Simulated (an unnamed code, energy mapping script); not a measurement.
# GdTe in the rock-salt structure: exchange couplings from total energies

Wanted: the magnetic order of GdTe in the rock-salt structure, its couplings and an estimate of its ordering temperature, by PBEsol+U (12 eV).

Calculated with the unnamed code; PBEsol with U = 12 eV on Gd f, ortho-atomic projectors; plane waves, U on orthogonalised atomic orbitals unless named otherwise, collinear spin, no spin–orbit coupling.

## (1) Set-up

The structure is cubic, space group Fm-3m (No. 225). Conventional cell: a = 6.139 Å, b = 6.139 Å, c = 6.139 Å, α = 90.00°, β = 90.00°, γ = 90.00°. Nearest to Gd lie 6 Te at 3.07 Å. Te has 6 Gd at 3.07 Å nearest. rocksalt prototype, lattice guessed from radii. Farther neighbours and most contacts between anions are not listed.

This cell was built for the study (rocksalt prototype, lattice guessed from radii), not taken from an experiment; the compound need not form in this structure.

The cell was relaxed beforehand in the unnamed code under PBEsol with U = 6 eV on Gd f, ortho-atomic projectors, from parallel moments.

The U corrects the self-interaction that lets semilocal functionals spread d and f electrons too far. Its value here is typed, not computed.

## (2) Seed run in the crystal's own cell

A corrected shell can settle in several orbital fillings. One parallel run, with an occupation width a fifth wider than the orders use, therefore is to supply the occupation matrices. All orders start from them.

Input file input.yaml:

```yaml
crystal:
  lattice:
    - [0.0, 3.069465615, 3.069465615]
    - [3.069465615, 0.0, 3.069465615]
    - [3.069465615, 3.069465615, 0.0]
  atoms:
    - { symbol: Gd, position: [0.0, 0.0, 0.0], spin: 7.0 }
    - { symbol: Te, position: [0.5, 0.5, 0.5] }
magnetization:
  spin_polarized: true
kpoints:
  mp_grid: { grid: [9, 9, 9] }
hamiltonian:
  xc: pbesol
  hubbard:
    sites: [{ species: Gd, l: f, u_eff: 12.0 }]
    projectors: ortho-atomic
scf:
  occupations: { method: fermi_dirac, width: 0.06 }
output:
  eigenvalues: true
```

Run with:

```sh
dft run input.yaml --threads 4 --pin off --max-ram 8192MiB --backend cpu --events-out ev --progress --plain --runs-dir out
```

Numbers of over 12 decimals in the logs are rounded to 6 here.

What it wrote:

```text
Engine: dft, aarch64-unknown-linux-gnu
Pseudopotentials: kind: paw
Pseudopotential: Gd, paw, valence charge 18, recommended cutoff 420 eV (normal), Gd.paw
Pseudopotential: Te, paw, valence charge 16, recommended cutoff 420 eV (normal), Te.paw
Functional definition: PBEsol
  exchange = pbesol_x
  correlation = pbesol_c
Crystal: 2 atoms, lattice volume = 57.839 Å³
Basis set: ecut = 420 eV, 1139 PW (Γ)
Bands: 25, of which v1, the nominal top of the filled ones, is band 17 counted from 1 (16 counted from 0)
Symmetry: 48 space group operations
Space group: Fm-3m (ITA 225), of the structure as read, at distance tolerance 3.9e-5 Å
Magnetic group: BNS 225.116 (UNI 1618), of the structure as read, at distance tolerance 3.9e-5 Å
k-points: 35 of 729
Non-local potential: Gd, projectors of the file, l = 0: 3, l = 1: 2, l = 2: 2, l = 3: 3
Non-local potential: Te, projectors of the file, l = 0: 2, l = 1: 2, l = 2: 2, l = 3: 2
PAW form: soft (Blöchl's): semilocal exchange-correlation on the pseudo side does not see the compensation charge
PAW frozen core: Gd, regenerated for the run's functional, and the local potential with it (the file was generated under x = pbe(κ = 0.804, μ = 0.219515), c = pbe(β = 0.066725))
PAW frozen core: Te, regenerated for the run's functional, and the local potential with it (the file was generated under x = pbe(κ = 0.804, μ = 0.219515), c = pbe(β = 0.066725))
PAW one-centre angular grid: Gd, 590 points (default); XC on 64 Gauss nodes
PAW one-centre angular grid: Te, 590 points (default); XC on 64 Gauss nodes
Initial density: superposition of atomic densities (chi_scale 0.1, normalization cell, long waves kept (reshape's long-wave potential 0.00 eV rms))
Starting moments: Σ|m| = 7 μB on 1 of 2 sites
Initial wavefunctions: pseudopotential atomic-orbital guess
Functional: x = pbesol(κ = 0.804, μ = 0.123457), c = pbesol(β = 0.046)
SCF iter   1: F=—  HF=-16131.225947 eV  |F-HF|=—  |Δ(HF+E_count)|=         —  Δρ=3.62e-2 (↑3.14e-2 ↓3.62e-2)  dr2=1.45e0  dr2_m=3.91e-1  M=7.224 μB ∫|m|=7.319 μB  β_m=0.30  ethr=3.10e-3  ⟨swp⟩=6.2  Hψ=17012  notcnv=0
Mixer restart at iter 1: flushing history
automatic band count: the SCF goes on with 29 bands, as 25 were too few: the levels above may hold too much charge
preconditioner: auto → Kerker (q_TF=auto, 2.497 Å⁻¹)  [metal: Δε(μ)=0.010 eV  Ē_g=13.169 eV  σ=0.060 eV  W_gap=0.04  n_scr=14 (ndim 8)  ℏωp=19.5 eV  f_vac=0.000  D(μ)=1.45/eV (n_scr^D=14)]
spin=Collinear: Kerker preconditioning applied to the charge; magnetization (m = ρ↑ − ρ↓) channel mixes plain (no charge-response kernel on spin).
SCF iter   2: F=—  HF=-16131.345150 eV  |F-HF|=—  |Δ(HF+E_count)|=   1.19e-1  Δρ=3.09e-2 (↑2.21e-2 ↓3.09e-2)  dr2=7.01e-1  dr2_m=2.55e-1  M=7.272 μB ∫|m|=7.368 μB  β_m=0.65  ethr=3.10e-3  ⟨swp⟩=2.0  Hψ=2968  notcnv=0  defer=139
SCF iter   3: F=—  HF=-16132.016573 eV  |F-HF|=—  |Δ(HF+E_count)|=   6.71e-1  Δρ=5.44e-3 (↑3.01e-3 ↓5.44e-3)  dr2=3.49e-2  dr2_m=1.83e-3  M=7.277 μB ∫|m|=7.384 μB  β_m=0.59  ethr=2.06e-3  ⟨swp⟩=3.7  Hψ=4468  notcnv=0  defer=137
SCF iter   4: F=—  HF=-16131.975341 eV  |F-HF|=—  |Δ(HF+E_count)|=   4.12e-2  Δρ=3.82e-3 (↑2.73e-3 ↓3.82e-3)  dr2=7.29e-4  dr2_m=5.49e-3  M=7.257 μB ∫|m|=7.361 μB  β_m=0.60  ethr=1.03e-4  ⟨swp⟩=2.9  Hψ=4742  notcnv=0  defer=146
SCF iter   5: F=—  HF=-16131.998994 eV  |F-HF|=—  |Δ(HF+E_count)|=   2.37e-2  Δρ=9.18e-4 (↑8.39e-4 ↓9.18e-4)  dr2=1.26e-3  dr2_m=2.02e-4  M=7.254 μB ∫|m|=7.357 μB  β_m=0.80  ethr=2.14e-6  ⟨swp⟩=2.0  Hψ=3676  notcnv=0  defer=146
SCF iter   6: F=—  HF=-16131.999507 eV  |F-HF|=—  |Δ(HF+E_count)|=   5.13e-4  Δρ=1.18e-4 (↑1.18e-4 ↓1.10e-4)  dr2=2.17e-5  dr2_m=1.23e-6  M=7.247 μB ∫|m|=7.349 μB  β_m=0.90  ethr=2.14e-6  ⟨swp⟩=2.5  Hψ=3344  notcnv=0  defer=146
SCF iter   7: F=—  HF=-16131.999506 eV  |F-HF|=—  |Δ(HF+E_count)|=   8.16e-7  Δρ=5.80e-5 (↑3.44e-5 ↓5.80e-5)  dr2=4.19e-6  dr2_m=3.58e-7  M=7.246 μB ∫|m|=7.347 μB  β_m=0.95  ethr=6.40e-8  ⟨swp⟩=2.0  Hψ=3068  notcnv=0  defer=146
SCF iter   8: F=—  HF=-16131.999508 eV  |F-HF|=—  |Δ(HF+E_count)|=   1.45e-6  Δρ=9.08e-6 (↑8.96e-6 ↓9.08e-6)  dr2=2.93e-7  dr2_m=2.43e-9  M=7.246 μB ∫|m|=7.347 μB  β_m=0.97  ethr=1.23e-8  ⟨swp⟩=3.0  Hψ=3531  notcnv=0  defer=146
SCF iter   9: F=-16131.999508 eV  HF=-16131.999508 eV  |F-HF|=6.62e-9  |Δ(HF+E_count)|=   4.35e-8  Δρ=3.19e-6 (↑2.70e-6 ↓3.19e-6)  dr2=2.73e-8  dr2_m=1.68e-10  M=7.246 μB ∫|m|=7.347 μB  ethr=2.94e-10  ⟨swp⟩=6.7  Hψ=8032  notcnv=0
SCF 1 converged in 9 iterations: F = -16131.999508 eV  dr2 = 2.73e-8
[...]
SCF converged after 9 iterations
Magnetization: 7.2459 μB (20.6229 up, 13.3771 down)
Absolute magnetization: 7.3472 μB (∫|ρ↑−ρ↓|, with the PAW one-centre terms)
Spin contamination: 0.0109 ħ² per cell (⟨S²⟩ above its minimum at these occupations)
Per-site moments (μB) at R_I (Å): [(7.132722, 1.266155), (-0.047934, 1.266155)]
Free energy (F): -16131.999508 eV
Harris-Foulkes:  -16131.999508 eV  (|F-HF|=6.62e-9)
Internal energy: -16131.986449 eV  (E = F + TS)
E sigma→0 (E₀):  -16131.992978 eV
Entropy (-TS):   -0.013059 eV (-6.529 meV/atom)
Fermi energy:    13.569883 eV
--- Per-component energies (eV) ---
  E_band       = -281.420181
  E_kinetic    = 589.584010
  E_local      = -3154.871215  (includes V_loc(G=0)·N_el)
  E_nonlocal   = -20.489821
  E_hartree    = 1595.563395
  E_xc         = -357.876387
  E_vxc        = -360.397429  (∫ρ·V_xc dr)
  E_hubbard    = 0.101767  (on-site DFT+U / exact-exchange correction)
  E_vhub       = -41.830609  (the Hubbard potential's part of the band-sum identity)
  E_paw        = -10930.105430  (= ΣΔE_a)
  E_vpaw       = -484.536673  (= ΣTr[D̂ρ^β])
  E_aug_tail   = -0.000149  (compensation charges beyond the density's cutoff)
  E_ewald      = -3854.928605
  E_core_change = 1.035986  (= ΣΔE_core)
  E_smearing   = -0.013059  (= −TS)
  E_closure    = 0.000000  (closes the sum)
  Σ components = -16131.999508   (vs F -16131.999508, Δ=0.00e0)
--- Band table (eV; the first three rows and the last of 70) ---
  k-point 0 ↑: bands = [... 13 lower, 1.1245, 1.1562, 1.1562, 1.1562, 11.5243, 11.5243, 11.5243, 12.9390, ... 8 higher]
  k-point 1 ↑: bands = [... 13 lower, 1.1276, 1.1526, 1.1526, 1.1565, 10.5808, 10.9761, 10.9761, 13.1508, ... 8 higher]
  k-point 2 ↑: bands = [... 13 lower, 1.1438, 1.1438, 1.1570, 1.2758, 9.1666, 10.1838, 10.1838, 13.4648, ... 8 higher]
  k-point 34 ↓: bands = [... 13 lower, 14.2859, 15.0147, 15.7609, 16.9261, 17.0141, 18.3011, 18.3126, 18.3658, ... 8 higher]
Occupation matrices written to <dir>
```

Wall time 2.6 s (4 threads of Arm Neoverse V2, shared host); peak memory 0.46 GiB.

In the SCF lines HF is the Harris–Foulkes energy and dr2 the Hartree energy of the density residual, in eV; the loop may stop once dr2 is under the threshold and the program's other checks hold. Hψ counts applications of the Hamiltonian.

Numbers from this step:

```yaml
final_state: ferromagnetic
electrons_in_the_corrected_shells: 7.006 e
largest_moment: 7.133 μB
```

## (3) Run 1 (parallel; cell A, 4 atoms)

The parallel order is the zero of energy for this cell and mesh.

Input file input.yaml:

```yaml
crystal:
  lattice:
    - [0.0, -3.069465615, -3.069465615]
    - [0.0, 3.069465615, -3.069465615]
    - [6.13893123, 0.0, 0.0]
  atoms:
    - { symbol: Gd, position: [0.5, 0.5, 0.5], spin: 7.0 }
    - { symbol: Gd, position: [0.0, 0.0, 0.0], spin: 7.0 }
    - { symbol: Te, position: [0.5, 0.5, 0.0] }
    - { symbol: Te, position: [0.0, 0.0, 0.5] }
magnetization:
  spin_polarized: true
kpoints:
  mp_grid: { grid: [7, 7, 5] }
hamiltonian:
  xc: pbesol
  hubbard:
    sites:
      - { species: Gd, l: f, u_eff: 12.0 }
      - { site: 0, l: f, u_eff: 12.0, starting_ns: [{ spin: up, occupation_matrix: gd1_major }, { spin: down, occupation_matrix: gd1_minor }] }
      - { site: 1, l: f, u_eff: 12.0, starting_ns: [{ spin: up, occupation_matrix: gd1_major }, { spin: down, occupation_matrix: gd1_minor }] }
    projectors: ortho-atomic
    occupation_matrices:
      gd1_major:
        matrix:
          - [0.999, 0.0, 0.0, 0.0, 0.0, 0.0, 0.0]
          - [0.0, 0.999, 0.0, 0.0, 0.0, 0.0, 0.0]
          - [0.0, 0.0, 0.999, 0.0, 0.0, 0.0, 0.0]
          - [0.0, 0.0, 0.0, 0.999, 0.0, 0.0, 0.0]
          - [0.0, 0.0, 0.0, 0.0, 0.999, 0.0, 0.0]
          - [0.0, 0.0, 0.0, 0.0, 0.0, 0.999, 0.0]
          - [0.0, 0.0, 0.0, 0.0, 0.0, 0.0, 0.999]
      gd1_minor:
        matrix:
          - [0.003, 0.0, 0.0, 0.0, 0.0, 0.0, 0.0]
          - [0.0, 0.002, 0.0, 0.0, 0.0, -0.001, 0.0]
          - [0.0, 0.0, 0.002, 0.0, 0.0, 0.0, 0.001]
          - [0.0, 0.0, 0.0, 0.001, 0.0, 0.0, 0.0]
          - [0.0, 0.0, 0.0, 0.0, 0.001, 0.0, 0.0]
          - [0.0, -0.001, 0.0, 0.0, 0.0, 0.002, 0.0]
          - [0.0, 0.0, 0.001, 0.0, 0.0, 0.0, 0.002]
scf:
  occupations: { method: fermi_dirac, width: 0.05 }
output:
  eigenvalues: true
```

What it wrote:

```text
Warning: crystal.symmetry: narrowed to the stabiliser of the occupation matrices — unitary ops 32 → 16; lowered by the specified shells (site 0, l: f), (site 1, l: f); largest admitted image defect 4.4e-16, smallest excluded 4.8e-4 — at a rounding scale rather than a splitting's, so precision (not physics) most likely lowered the group: (i) a fixed point transcribed at too few decimals — re-emit the block at full precision (to 7 decimals or more, rounded to nearest) from a symmetrised source (a converged report's `n_mat` / `n_mat_spinor`) (of a frozen-density pass: in the run whose state it reads); [rest of the remark cut]
[...]
Crystal: 4 atoms, lattice volume = 115.677 Å³
Basis set: ecut = 420 eV, 2277 PW (Γ)
Bands: 50, of which v1, the nominal top of the filled ones, is band 34 counted from 1 (33 counted from 0)
Symmetry: 16 space group operations
k-points: 48 of 245
[...]
Starting moments: Σ|m| = 14 μB on 2 of 4 sites
[...]
SCF iter   1: F=—  HF=-32264.706447 eV  |F-HF|=—  |Δ(HF+E_count)|=         —  Δρ=4.29e-2 (↑3.28e-2 ↓4.29e-2)  dr2=2.72e0  dr2_m=1.06e0  M=14.493 μB ∫|m|=14.664 μB  β_m=1.00  ethr=3.10e-3  ⟨swp⟩=6.5  Hψ=17115  notcnv=0
[...]
SCF iter   5: F=—  HF=-32263.978715 eV  |F-HF|=—  |Δ(HF+E_count)|=   6.17e-3  Δρ=9.15e-4 (↑9.15e-4 ↓6.82e-4)  dr2=2.31e-3  dr2_m=3.68e-5  M=14.571 μB ∫|m|=14.766 μB  β_m=0.30  ethr=4.84e-6  ⟨swp⟩=2.1  Hψ=8382  notcnv=0  defer=367
[...]
spin-set hold released at iteration 5 (site moments contracting): the magnetisation degrees of freedom join the quasi-Newton model from the next iteration; the mixer history was flushed
SCF iter   6: F=—  HF=-32263.985181 eV  |F-HF|=—  |Δ(HF+E_count)|=   6.47e-3  Δρ=8.08e-4 (↑8.08e-4 ↓5.69e-4)  dr2=1.69e-3  dr2_m=4.86e-5  M=14.571 μB ∫|m|=14.765 μB  β_m=0.64  ethr=3.40e-6  ⟨swp⟩=2.1  Hψ=7295  notcnv=0  defer=367
[...]
SCF iter  12: F=-32263.992341 eV  HF=-32263.992341 eV  |F-HF|=7.07e-9  |Δ(HF+E_count)|=   2.15e-8  Δρ=1.53e-6 (↑1.53e-6 ↓1.25e-6)  dr2=7.75e-9  dr2_m=1.18e-10  M=14.571 μB ∫|m|=14.764 μB  ethr=8.20e-11  ⟨swp⟩=3.6  Hψ=12254  notcnv=0
SCF 1 converged in 12 iterations: F = -32263.992341 eV  dr2 = 7.75e-9
[...]
SCF converged after 12 iterations
Magnetization: 14.5713 μB (41.2857 up, 26.7143 down)
Absolute magnetization: 14.7656 μB (∫|ρ↑−ρ↓|, with the PAW one-centre terms)
[...]
Per-site moments (μB) at R_I (Å): [(7.148469, 1.266155), (7.148469, 1.266155), (-0.045945, 1.266155), (-0.045945, 1.266155)]
Free energy (F): -32263.992341 eV
[...]
Internal energy: -32263.973967 eV  (E = F + TS)
E sigma→0 (E₀):  -32263.983154 eV
Entropy (-TS):   -0.018374 eV (-4.593 meV/atom)
Fermi energy:    13.569586 eV
[...]
--- Specified on-site occupations, and those of the state reported ---
  electrons in the specified blocks: 14.0120 specified, 14.0111 found
  site 0 (l=f) ↓: largest change of an orbital's occupation 0.0007; electrons 0.0130 specified, 0.0112 found; spectral distance 0.0010
[...]
site 1 (l=f) ↑: largest change of an orbital's occupation 0.0002; electrons 6.9930 specified, 6.9944 found; spectral distance 0.0005
[...]
--- Band table (eV; the first three rows and the last of 96) ---
  k-point 0 ↑: bands = [... 30 lower, 1.1600, 1.1604, 1.1604, 1.1607, 8.6284, 10.4176, 10.4176, 11.3053, ... 12 higher]
  k-point 1 ↑: bands = [... 30 lower, 1.1576, 1.1581, 1.1581, 1.2993, 8.4293, 10.3066, 10.4235, 10.4235, ... 12 higher]
  k-point 2 ↑: bands = [... 30 lower, 1.1518, 1.1518, 1.2463, 1.3506, 8.3407, 8.9587, 10.4945, 10.4945, ... 12 higher]
  k-point 47 ↓: bands = [... 30 lower, 15.8423, 15.9280, 16.8614, 16.9149, 16.9857, 17.1359, 18.2764, 18.3153, ... 12 higher]
Occupation matrices written to <dir>
```

Wall time 11 s (4 threads); peak memory 0.77 GiB.

Spin moment in the sphere by atom:

| atom | spin moment in the sphere (μB) |
| --- | --- |
| Gd1 | 7.15 |
| Gd2 | 7.15 |
| Te3 | -0.05 |
| Te4 | -0.05 |

The run ends ferromagnetic.

## (4) Run 2 (compensated +−; cell A, 4 atoms)

This order reverses 8 of the 12 neighbours at 4.34 Å and 0 of the 6 neighbours at 6.14 Å, counted for an average magnetic atom.

Edit input.yaml of step 3 so:

```diff
@@ -7,3 +7,3 @@
     - { symbol: Gd, position: [0.5, 0.5, 0.5], spin: 7.0 }
-    - { symbol: Gd, position: [0.0, 0.0, 0.0], spin: 7.0 }
+    - { symbol: Gd, position: [0.0, 0.0, 0.0], spin: -7.0 }
     - { symbol: Te, position: [0.5, 0.5, 0.0] }
@@ -20,3 +20,3 @@
       - { site: 0, l: f, u_eff: 12.0, starting_ns: [{ spin: up, occupation_matrix: gd1_major }, { spin: down, occupation_matrix: gd1_minor }] }
-      - { site: 1, l: f, u_eff: 12.0, starting_ns: [{ spin: up, occupation_matrix: gd1_major }, { spin: down, occupation_matrix: gd1_minor }] }
+      - { site: 1, l: f, u_eff: 12.0, starting_ns: [{ spin: up, occupation_matrix: gd1_minor }, { spin: down, occupation_matrix: gd1_major }] }
     projectors: ortho-atomic
```

What it wrote:

```text
[...]
Crystal: 4 atoms, lattice volume = 115.677 Å³
Basis set: ecut = 420 eV, 2277 PW (Γ)
Bands: 50, of which v1, the nominal top of the filled ones, is band 34 counted from 1 (33 counted from 0)
Symmetry: 8 space group operations
k-points: 48 of 245
[...]
Starting moments: Σ|m| = 14 μB on 2 of 4 sites
[...]
the translation (0.5, 0.5, 0.5) carries every atom to within crystal.symmetry.tolerance of an atom of its element with the starting moment reversed, but both spin channels are solved: the dense FFT box has an odd point count along it
SCF iter   1: F=—  HF=-32264.712243 eV  |F-HF|=—  |Δ(HF+E_count)|=         —  Δρ=3.82e-2 (↑3.82e-2 ↓3.82e-2)  dr2=2.73e0  dr2_m=1.06e0  M=-0.000 μB ∫|m|=14.637 μB  β_m=1.00  ethr=3.10e-3  ⟨swp⟩=6.0  Hψ=18112  notcnv=0  defer=11
[...]
SCF iter   9: F=—  HF=-32263.991441 eV  |F-HF|=—  |Δ(HF+E_count)|=   1.08e-3  Δρ=6.63e-5 (↑6.63e-5 ↓6.63e-5)  dr2=6.58e-6  dr2_m=2.64e-6  M=-0.000 μB ∫|m|=14.674 μB  β_m=0.30  ethr=1.47e-8  ⟨swp⟩=2.7  Hψ=7612  notcnv=0  defer=676
[...]
spin-set hold released at iteration 9 (settled: charge residual and site-moment steps within their bounds): the magnetisation degrees of freedom join the quasi-Newton model from the next iteration; the mixer history was flushed
SCF iter  10: F=—  HF=-32263.991977 eV  |F-HF|=—  |Δ(HF+E_count)|=   5.36e-4  Δρ=6.78e-5 (↑6.78e-5 ↓6.78e-5)  dr2=7.85e-6  dr2_m=2.64e-6  M=-0.000 μB ∫|m|=14.673 μB  β_m=0.65  ethr=9.68e-9  ⟨swp⟩=2.0  Hψ=7408  notcnv=0  defer=676
[...]
SCF iter  14: F=-32263.992540 eV  HF=-32263.992540 eV  |F-HF|=1.13e-9  |Δ(HF+E_count)|=   1.50e-8  Δρ=1.21e-6 (↑1.20e-6 ↓1.21e-6)  dr2=4.74e-9  dr2_m=6.86e-10  M=-0.000 μB ∫|m|=14.672 μB  ethr=8.13e-11  ⟨swp⟩=2.0  Hψ=13553  notcnv=0
SCF 1 converged in 14 iterations: F = -32263.992540 eV  dr2 = 4.74e-9
[...]
SCF converged after 14 iterations
an eigenvalue changed by more than its tolerance at an iteration that met the thresholds in force, so the SCF went on 1 time: the last check found none over its tolerance
Magnetization: -0.0000 μB (34.0000 up, 34.0000 down)
Absolute magnetization: 14.6728 μB (∫|ρ↑−ρ↓|, with the PAW one-centre terms)
[...]
Per-site moments (μB) at R_I (Å): [(7.144937, 1.266155), (-7.144937, 1.266155), (0.012665, 1.266155), (-0.012664, 1.266155)]
Free energy (F): -32263.992540 eV
[...]
Internal energy: -32263.977391 eV  (E = F + TS)
E sigma→0 (E₀):  -32263.984966 eV
Entropy (-TS):   -0.015149 eV (-3.787 meV/atom)
Fermi energy:    13.590388 eV
[...]
--- Specified on-site occupations, and those of the state reported ---
  electrons in the specified blocks: 14.0120 specified, 14.0116 found
[...]
--- Band table (eV; the first three rows and the last of 96) ---
  k-point 0 ↑: bands = [... 30 lower, 11.4721, 11.4721, 11.4742, 11.5165, 13.2187, 13.2187, 13.3187, 13.8039, ... 12 higher]
  k-point 1 ↑: bands = [... 30 lower, 10.4609, 11.1700, 11.1700, 11.6230, 13.0899, 13.7756, 13.7756, 13.8609, ... 12 higher]
  k-point 2 ↑: bands = [... 30 lower, 10.5338, 10.7658, 10.7658, 11.8893, 12.6475, 13.9762, 14.7982, 14.7982, ... 12 higher]
  k-point 47 ↓: bands = [... 30 lower, 9.3183, 9.3942, 9.5917, 13.6194, 13.6664, 14.8519, 15.1662, 15.3022, ... 12 higher]
Occupation matrices written to <dir>
```

Run time: 14 s. Hardware: 4 threads; peak memory 0.81 GiB; 53 s of CPU time.

Spin moment in the sphere by atom:

| atom | spin moment in the sphere (μB) |
| --- | --- |
| Gd1 | 7.14 |
| Gd2 | -7.14 |
| Te3 | 0.01 |
| Te4 | -0.01 |

The run ends antiferromagnetic, 0.91 meV a magnetic atom below the parallel order of its cell (energies taken at zero occupation width, not the printed F).

[end of part 1 of 2]

[Logs and program files are shortened in this print: banners, set-up blocks, solver, clock and traceback lines can be left out without a mark of their own.]

[Logs are printed without paths, hosts, clocks, repeated set-up lines and the standing remarks that a program may print on its own settings, such as how far it seeks lower states.]

[Hosts, paths, dates, database ids (printed as entryN), source tags and the programs' standing remarks are cut or masked in the printed files.]

[Where a cell is said to come from a database of computed structures, the database is the Materials Project.]
